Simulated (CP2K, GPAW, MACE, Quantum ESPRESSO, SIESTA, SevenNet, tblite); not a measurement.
# Running graphene armchair nanoribbon, H-capped (84 atoms) with CP2K, part 2 of 3

Wanted: CP2K inputs and outputs for graphene armchair nanoribbon, H-capped (84 atoms), checked against a plane-wave reference.

Program: CP2K 2026.2; the method stands at each step. Banners, paths, timers and routine set-up lines are dropped from the logs unmarked, and long logs keep their key lines alone; longer cuts are marked.

So far. Step 2 (PBE, DZVP-MOLOPT-SR, 450/50 Ry, diagonalisation): Forces lie 3.2 % from the reference's. Step 3 (PBE, SZV-MOLOPT-SR, 450/50 Ry, diagonalisation): Against the first run (3.2 %), the force difference from the reference is 32 %, with 300 basis functions against 996: the smaller basis costs accuracy.

### 4. PBE, TZV2P-UZH, 450/50 Ry, diagonalisation

Method: Kohn-Sham DFT, PBE, GTH-PBE pseudopotentials, Gaussian and plane waves, TZV2P-MOLOPT (UZH set), diagonalisation.

File input.inp:

```
&GLOBAL
  PROJECT cell
  RUN_TYPE ENERGY_FORCE
  PRINT_LEVEL LOW
&END GLOBAL
&FORCE_EVAL
  METHOD QS
  &DFT
    BASIS_SET_FILE_NAME BASIS_MOLOPT_UZH
    POTENTIAL_FILE_NAME POTENTIAL_UZH
    &MGRID
      CUTOFF 450
      REL_CUTOFF 50
    &END MGRID
    &QS
      EPS_DEFAULT 1.0E-12
    &END QS
    &SCF
      SCF_GUESS ATOMIC
      EPS_SCF 5.0E-06
      MAX_SCF 200
      ADDED_MOS 36
      &DIAGONALIZATION
        ALGORITHM STANDARD
      &END DIAGONALIZATION
      &SMEAR ON
        METHOD FERMI_DIRAC
        ELECTRONIC_TEMPERATURE [K] 580
      &END SMEAR
      &MIXING
        METHOD BROYDEN_MIXING
        ALPHA 0.2
        NBROYDEN 12
        BETA 0.05
      &END MIXING
      &PRINT
        &RESTART OFF
        &END RESTART
      &END PRINT
    &END SCF
    &XC
      &XC_FUNCTIONAL PBE
      &END XC_FUNCTIONAL
    &END XC
    &PRINT
      &MULLIKEN ON
      &END MULLIKEN
      &HIRSHFELD ON
        SHAPE_FUNCTION DENSITY
      &END HIRSHFELD
      &MO ON
        EIGENVALUES T
        OCCUPATION_NUMBERS T
        MO_INDEX_RANGE 139 162
        &EACH
          QS_SCF 0
        &END EACH
        ADD_LAST NUMERIC
      &END MO
    &END PRINT
  &END DFT
  &SUBSYS
    &CELL
      A 12.78253 0.00000 0.00000
      B 0.00000 25.41794 0.00000
      C 0.00000 0.00000 10.00000
    &END CELL
    &COORD
      SCALED
      C 0.05398 0.28604 0.50129
      C 0.11347 0.23981 0.49768
      C 0.22027 0.24147 0.49996
      C 0.28292 0.28673 0.50091
      C 0.05419 0.38085 0.50000
      C 0.10976 0.33371 0.50070
      C 0.22382 0.33399 0.50010
      C 0.27882 0.38137 0.49981
      C 0.05687 0.47550 0.50033
      C 0.11154 0.42979 0.50262
      C 0.21936 0.42876 0.50122
      C 0.28175 0.47587 0.49986
      C 0.05554 0.57061 0.49884
      C 0.11157 0.52477 0.50250
      C 0.22135 0.52221 0.50192
      C 0.27929 0.57077 0.50092
      C 0.05244 0.66634 0.50129
      C 0.11149 0.61965 0.49966
      C 0.22141 0.61879 0.50030
      C 0.27613 0.66675 0.50049
[... 60 atom lines left out ...]
      H 0.74796 0.20072 0.50003
      H 0.91959 0.20190 0.49851
      H 0.75352 0.79885 0.50109
      H 0.91331 0.79757 0.50132
    &END COORD
    &KIND C
      BASIS_SET TZV2P-MOLOPT-PBE-GTH-q4
      POTENTIAL GTH-PBE-q4
    &END KIND
    &KIND H
      BASIS_SET TZV2P-MOLOPT-PBE-GTH-q1
      POTENTIAL GTH-PBE-q1
    &END KIND
  &END SUBSYS
  &PRINT
    &FORCES ON
    &END FORCES
  &END PRINT
&END FORCE_EVAL
```

Launch:

```bash
$ OMP_NUM_THREADS=1 mpirun -np 4 cp2k.psmp -i input.inp > output.txt
```

Numbers of over 12 decimals in the logs are rounded to 6 here.

Log:

```text
CP2K| version string:                                       CP2K version 2026.2
 CP2K| Input file name                                                 input.inp
 GLOBAL| Basis set file name                                    BASIS_MOLOPT_UZH
 GLOBAL| Potential file name                                       POTENTIAL_UZH
[... lines left out ...]
                        Smear method:                                FERMI_DIRAC
[... lines left out ...]
 Number of electrons:                                                        300
[... lines left out ...]
  Step     Update method    Convergence         Total energy    Change
[... lines left out ...]
  *** SCF run converged in    15 steps ***
[... lines left out ...]
  Fermi energy:                                                -0.070605
  Total energy:                                              -416.876988
  Total energy (extrapolated to T->0):                       -416.876873
[... lines left out ...]
 MO| E(Fermi):           -0.070605 a.u.         -1.921268 eV
[... lines left out ...]
     84       H      2       1.000          0.956                         0.044
  Total Charge                                                           -0.000
 !-----------------------------------------------------------------------------!
 ENERGY| Total FORCE_EVAL ( QS ) energy [hartree]           -416.877137
 FORCES| Atomic forces [hartree/bohr]
 FORCES|   Atom     x               y               z               |f|
 FORCES|      1  3.55929681E-02  4.01219120E-03 -7.39980309E-03   3.65747746E-02
 FORCES|      2  6.82078673E-03  1.72868309E-03  5.12699668E-03   8.70618009E-03
 FORCES|      3  8.75126139E-03 -3.73532516E-02 -1.08930359E-03   3.83801584E-02
[...]
FORCES|     83  1.01742587E-02  1.25607315E-02  4.29053720E-04   1.61700836E-02
 FORCES|     84 -1.61090974E-02  1.66674007E-02 -2.03745634E-04   2.31807416E-02
 FORCES| Sum     1.63370987E-05 -1.30896663E-05  4.31898617E-05
 FORCES| Total atomic force                                       4.79958781E-05
```

Against the reference:

| Item | Value |
| --- | --- |
| r.m.s. force component | 1.403 eV/Å |
| r.m.s. difference of force components | 17.81 meV/Å |
| longest difference of force vectors | 73.33 meV/Å |
| force difference over r.m.s. force | 1.277 % |
| slope of forces against the reference's | 1.005 |
| correlation of force components | 0.9999 |
| gap (highest filled to lowest empty level) | 0.5301 eV |
| gap difference | 0.0094 eV |

Against the first run (3.2 %), the force difference from the reference is 1.3 %, with 2256 basis functions against 996; this set comes with other potentials too, so the change isn't the basis's alone.

### 5. PBE, TZVP-MOLOPT, 450/50 Ry, diagonalisation

Method: Kohn-Sham DFT, PBE, GTH-PBE pseudopotentials, Gaussian and plane waves, TZVP-MOLOPT-GTH, diagonalisation.

Changes to input.inp since step 4:

```diff
@@ -8,4 +8,4 @@
   &DFT
-    BASIS_SET_FILE_NAME BASIS_MOLOPT_UZH
-    POTENTIAL_FILE_NAME POTENTIAL_UZH
+    BASIS_SET_FILE_NAME BASIS_MOLOPT
+    POTENTIAL_FILE_NAME GTH_POTENTIALS
     &MGRID
@@ -68,3 +68,2 @@
     &COORD
-      SCALED
 [... 84 atom lines left out: the same atoms as in the first run ...]
@@ -72,3 +71,3 @@
     &KIND C
-      BASIS_SET TZV2P-MOLOPT-PBE-GTH-q4
+      BASIS_SET TZVP-MOLOPT-GTH-q4
       POTENTIAL GTH-PBE-q4
@@ -76,3 +75,3 @@
     &KIND H
-      BASIS_SET TZV2P-MOLOPT-PBE-GTH-q1
+      BASIS_SET TZVP-MOLOPT-GTH-q1
       POTENTIAL GTH-PBE-q1
```

Log:

```text
CP2K| version string:                                       CP2K version 2026.2
 CP2K| Input file name                                                 input.inp
 GLOBAL| Basis set file name                                        BASIS_MOLOPT
 GLOBAL| Potential file name                                      GTH_POTENTIALS
 GLOBAL| Run type                                                   ENERGY_FORCE
 GLOBAL| Total number of message passing processes                             4
 GLOBAL| Number of threads for this process                                    1
[... lines left out ...]
                        Smear method:                                FERMI_DIRAC
[... lines left out ...]
 Number of electrons:                                                        300
[... lines left out ...]
  Step     Update method    Convergence         Total energy    Change
[... lines left out ...]
  *** SCF run converged in    15 steps ***
[... lines left out ...]
  Fermi energy:                                                -0.074504
  Total energy:                                              -416.909466
  Total energy (extrapolated to T->0):                       -416.909345
[... lines left out ...]
 MO| E(Fermi):           -0.074504 a.u.         -2.027362 eV
[... lines left out ...]
                           Hirshfeld Charges
  #Atom  Element  Kind  Ref Charge     Population                    Net charge
      1       C      1       4.000          4.002                        -0.002
      2       C      1       4.000          4.050                        -0.050
      3       C      1       4.000          4.046                        -0.046
[...]
83       H      2       1.000          0.951                         0.049
     84       H      2       1.000          0.954                         0.046
  Total Charge                                                           -0.000
 !-----------------------------------------------------------------------------!
 ENERGY| Total FORCE_EVAL ( QS ) energy [hartree]           -416.909585
 FORCES| Atomic forces [hartree/bohr]
 FORCES|   Atom     x               y               z               |f|
 FORCES|      1  3.56543921E-02  3.64305083E-03 -7.26301565E-03   3.65685505E-02
 FORCES|      2  7.45212887E-03  2.34688543E-03  5.03969317E-03   9.29734388E-03
 FORCES|      3  8.21574335E-03 -3.68607659E-02 -1.05062681E-03   3.77798666E-02
[...]
FORCES|     83  1.03571959E-02  1.29813490E-02  4.41294962E-04   1.66126960E-02
 FORCES|     84 -1.62662149E-02  1.70387651E-02 -2.26203680E-04   2.35575981E-02
 FORCES| Sum     3.06428463E-05 -1.81625308E-05  3.01485248E-05
 FORCES| Total atomic force                                       4.66668523E-05
```

Compared with the plane-wave run:

- r.m.s. force component: 1.4 eV/Å
- r.m.s. difference of force components: 9.912 meV/Å
- longest difference of force vectors: 36.16 meV/Å
- force difference over r.m.s. force: 0.7104 %
- slope of forces against the reference's: 1.003
- correlation of force components: 1
- gap (highest filled to lowest empty level): 0.5246 eV
- gap difference: 0.0039 eV

Against the first run (3.2 %), the force difference from the reference is 0.71 %, with 1296 basis functions against 996: the larger basis brings the forces nearer.

### 6. PBE, DZVP-MOLOPT-SR, 450/20 Ry, diagonalisation

Method: Kohn-Sham DFT, PBE, GTH-PBE pseudopotentials, Gaussian and plane waves, DZVP-MOLOPT-SR-GTH, diagonalisation.

Changes to input.inp since step 5:

```diff
@@ -12,3 +12,3 @@
       CUTOFF 450
-      REL_CUTOFF 50
+      REL_CUTOFF 20
     &END MGRID
@@ -68,2 +68,3 @@
     &COORD
+      SCALED
 [... 84 atom lines left out: the same atoms as in the first run ...]
@@ -71,3 +72,3 @@
     &KIND C
-      BASIS_SET TZVP-MOLOPT-GTH-q4
+      BASIS_SET DZVP-MOLOPT-SR-GTH-q4
       POTENTIAL GTH-PBE-q4
@@ -75,3 +76,3 @@
     &KIND H
-      BASIS_SET TZVP-MOLOPT-GTH-q1
+      BASIS_SET DZVP-MOLOPT-SR-GTH-q1
       POTENTIAL GTH-PBE-q1
```

Launch:

```bash
$ OMP_NUM_THREADS=2 cp2k.psmp -i input.inp > output.txt
```

Log:

```text
CP2K| version string:                                       CP2K version 2026.2
 CP2K| Input file name                                                 input.inp
 GLOBAL| Basis set file name                                        BASIS_MOLOPT
 GLOBAL| Potential file name                                      GTH_POTENTIALS
 GLOBAL| Run type                                                   ENERGY_FORCE
 GLOBAL| Total number of message passing processes                             1
 GLOBAL| Number of threads for this process                                    2
[... lines left out ...]
                        Smear method:                                FERMI_DIRAC
[... lines left out ...]
 Number of electrons:                                                        300
[... lines left out ...]
  Step     Update method    Convergence         Total energy    Change
[... lines left out ...]
  *** SCF run converged in    14 steps ***
[... lines left out ...]
  Fermi energy:                                                -0.075435
  Total energy:                                              -416.882549
  Total energy (extrapolated to T->0):                       -416.882429
[... lines left out ...]
 MO| E(Fermi):           -0.075435 a.u.         -2.052702 eV
[... lines left out ...]
                           Hirshfeld Charges
  #Atom  Element  Kind  Ref Charge     Population                    Net charge
      1       C      1       4.000          4.002                        -0.002
      2       C      1       4.000          4.050                        -0.050
      3       C      1       4.000          4.046                        -0.046
[...]
83       H      2       1.000          0.949                         0.051
     84       H      2       1.000          0.953                         0.047
  Total Charge                                                           -0.000
 !-----------------------------------------------------------------------------!
 ENERGY| Total FORCE_EVAL ( QS ) energy [hartree]           -416.882669
 FORCES| Atomic forces [hartree/bohr]
 FORCES|   Atom     x               y               z               |f|
 FORCES|      1  3.55237328E-02  3.77516738E-03 -7.16680881E-03   3.64355682E-02
 FORCES|      2  6.35498264E-03  8.09165876E-04  5.13644778E-03   8.21119051E-03
 FORCES|      3  9.49588871E-03 -3.90226148E-02 -1.04451591E-03   4.01749596E-02
[...]
FORCES|     83  1.01925727E-02  1.17389569E-02  4.34936368E-04   1.55525180E-02
 FORCES|     84 -1.61576794E-02  1.58313103E-02 -2.23756167E-04   2.26219154E-02
 FORCES| Sum    -1.63478137E-04 -4.61377884E-04  1.15949434E-04
 FORCES| Total atomic force                                       5.03029745E-04
```

Numbers from this run, and their distance from the reference:

```yaml
r_m_s_force_component: 1.417 eV/Å
r_m_s_difference_of_force_components: 42.64 meV/Å
longest_difference_of_force_vectors: 181.6 meV/Å
force_difference_over_r_m_s_force: 3.056 %
slope_of_forces_against_the_reference_s: 1.015
correlation_of_force_components: 0.9997
spacing_of_highest_filled_and_lowest_empty_level: 0.5247 eV
gap_difference: 0.004 eV
energy_less_the_same_level_run_s: -3.355 meV/atom
r_m_s_force_difference_from_the_same_level_run: 6.395 meV/Å
```

This is a coarse setting, run to see what it loses.

Against the first run (3.2 %), the force difference from the reference is 3.1 %: the change moves forces by 6.4 meV/Å r.m.s., so most of the difference comes from elsewhere.

### 7. revPBE, PBE potentials, DZVP-MOLOPT-SR, 450/50 Ry, diagonalisation

Method: Kohn-Sham DFT, revPBE, GTH-PBE pseudopotentials, Gaussian and plane waves, DZVP-MOLOPT-SR-GTH, diagonalisation.

Changes to input.inp since step 6:

```diff
@@ -12,3 +12,3 @@
       CUTOFF 450
-      REL_CUTOFF 20
+      REL_CUTOFF 50
     &END MGRID
@@ -41,3 +41,6 @@
     &XC
-      &XC_FUNCTIONAL PBE
+      &XC_FUNCTIONAL
+        &PBE
+          PARAMETRIZATION REVPBE
+        &END PBE
       &END XC_FUNCTIONAL
@@ -68,3 +71,2 @@
     &COORD
-      SCALED
 [... 84 atom lines left out: the same atoms as in the first run ...]
```

Log:

```text
CP2K| version string:                                       CP2K version 2026.2
 CP2K| Input file name                                                 input.inp
 GLOBAL| Basis set file name                                        BASIS_MOLOPT
 GLOBAL| Potential file name                                      GTH_POTENTIALS
[... lines left out ...]
                        Smear method:                                FERMI_DIRAC
[... lines left out ...]
 Number of electrons:                                                        300
[... lines left out ...]
  Step     Update method    Convergence         Total energy    Change
[... lines left out ...]
  *** SCF run converged in    14 steps ***
[... lines left out ...]
  Fermi energy:                                                -0.073732
  Total energy:                                              -417.225009
  Total energy (extrapolated to T->0):                       -417.224892
[... lines left out ...]
 MO| E(Fermi):           -0.073732 a.u.         -2.006354 eV
[... lines left out ...]
     84       H      2       1.000          0.953                         0.047
  Total Charge                                                           -0.000
 !-----------------------------------------------------------------------------!
 ENERGY| Total FORCE_EVAL ( QS ) energy [hartree]           -417.225127
 FORCES| Atomic forces [hartree/bohr]
 FORCES|   Atom     x               y               z               |f|
 FORCES|      1  3.58001278E-02  3.60069368E-03 -7.24044340E-03   3.67020186E-02
 FORCES|      2  6.62044791E-03 -8.94245991E-04  5.12951716E-03   8.42270459E-03
 FORCES|      3  9.36756386E-03 -4.06127540E-02 -1.04698155E-03   4.16922440E-02
[...]
FORCES|     83  9.41907659E-03  1.10417233E-02  4.23470378E-04   1.45195725E-02
 FORCES|     84 -1.54319113E-02  1.50355522E-02 -2.08996342E-04   2.15465866E-02
 FORCES| Sum     2.90571113E-04 -1.18988609E-04 -5.15113958E-04
 FORCES| Total atomic force                                       6.03267975E-04
```

Against the reference:

```
r.m.s. force component                           : 1.416 eV/Å
r.m.s. difference of force components            : 58.23 meV/Å
longest difference of force vectors              : 244.2 meV/Å
force difference over r.m.s. force               : 4.173 %
slope of forces against the reference's          : 1.014
correlation of force components                  : 0.9993
gap (highest filled to lowest empty level) : 0.5276 eV
gap difference                                   : 0.0069 eV
```

Against the first run (3.2 %), the force difference from the reference is 4.2 %; the model has changed, so this is no error of the program alone.

### 8. PBE, DZVP-MOLOPT-SR, 315/50 Ry, diagonalisation

Method: Kohn-Sham DFT, PBE, GTH-PBE pseudopotentials, Gaussian and plane waves, DZVP-MOLOPT-SR-GTH, diagonalisation.

Changes to input.inp since step 7:

```diff
@@ -11,3 +11,3 @@
     &MGRID
-      CUTOFF 450
+      CUTOFF 315
       REL_CUTOFF 50
@@ -41,6 +41,3 @@
     &XC
-      &XC_FUNCTIONAL
-        &PBE
-          PARAMETRIZATION REVPBE
-        &END PBE
+      &XC_FUNCTIONAL PBE
       &END XC_FUNCTIONAL
@@ -71,2 +68,3 @@
     &COORD
+      SCALED
 [... 84 atom lines left out: the same atoms as in the first run ...]
```

Log:

```text
CP2K| version string:                                       CP2K version 2026.2
 CP2K| Input file name                                                 input.inp
 GLOBAL| Basis set file name                                        BASIS_MOLOPT
 GLOBAL| Potential file name                                      GTH_POTENTIALS
 GLOBAL| Run type                                                   ENERGY_FORCE
 GLOBAL| Total number of message passing processes                             1
 GLOBAL| Number of threads for this process                                    2
[... lines left out ...]
                        Smear method:                                FERMI_DIRAC
[... lines left out ...]
 Number of electrons:                                                        300
[... lines left out ...]
  Step     Update method    Convergence         Total energy    Change
[... lines left out ...]
  *** SCF run converged in    14 steps ***
[... lines left out ...]
  Fermi energy:                                                -0.075227
  Total energy:                                              -416.872461
  Total energy (extrapolated to T->0):                       -416.872341
[... lines left out ...]
 MO| E(Fermi):           -0.075227 a.u.         -2.047037 eV
[... lines left out ...]
                           Hirshfeld Charges
  #Atom  Element  Kind  Ref Charge     Population                    Net charge
      1       C      1       4.000          4.002                        -0.002
      2       C      1       4.000          4.050                        -0.050
      3       C      1       4.000          4.046                        -0.046
[...]
83       H      2       1.000          0.949                         0.051
     84       H      2       1.000          0.953                         0.047
  Total Charge                                                           -0.000
 !-----------------------------------------------------------------------------!
 ENERGY| Total FORCE_EVAL ( QS ) energy [hartree]           -416.872580
 FORCES| Atomic forces [hartree/bohr]
 FORCES|   Atom     x               y               z               |f|
 FORCES|      1  3.59858180E-02  3.45475404E-03 -7.32992198E-03   3.68868836E-02
 FORCES|      2  6.24641779E-03  4.01417980E-04  5.26105335E-03   8.17664687E-03
 FORCES|      3  9.68029910E-03 -3.91293609E-02 -1.03608510E-03   4.03223083E-02
[...]
FORCES|     83  1.01433635E-02  1.18208733E-02  4.43127280E-04   1.55825938E-02
 FORCES|     84 -1.61112565E-02  1.58558196E-02 -2.10891048E-04   2.26058417E-02
 FORCES| Sum     2.45899197E-03  1.99118463E-03 -1.87741023E-03
 FORCES| Total atomic force                                       3.67914758E-03
```

Compared with the plane-wave run:

| Quantity | Value |
| --- | --- |
| r.m.s. force component | 1.419 eV/Å |
| r.m.s. difference of force components | 45.91 meV/Å |
| longest difference of force vectors | 193.2 meV/Å |
| force difference over r.m.s. force | 3.29 % |
| slope of forces against the reference's | 1.017 |
| correlation of force components | 0.9996 |
| gap (highest filled to lowest empty level) | 0.5246 eV |
| gap difference | 0.0039 eV |
| energy less the same-level run's | -0.0867 meV/atom |
| r.m.s. force difference from the same-level run | 7.976 meV/Å |

Against the first run (3.2 %), the force difference from the reference is 3.3 %: the change moves forces by 8.0 meV/Å r.m.s., so most of the difference comes from elsewhere.

(Part 2 of 3 ends here.)

[Also dropped from logs without a mark: logging warnings of Python, and SIESTA's first energy breakdown and zero terms.]

[Logs are printed without paths, hosts, clocks, repeated set-up lines and the standing remarks that a program may print on its own settings, such as how far it seeks lower states.]

[Hosts, paths, dates, database ids (printed as entryN), source tags and the programs' standing remarks are cut or masked in the printed files.]

[This study's Quantum ESPRESSO runs used version 7.5.]
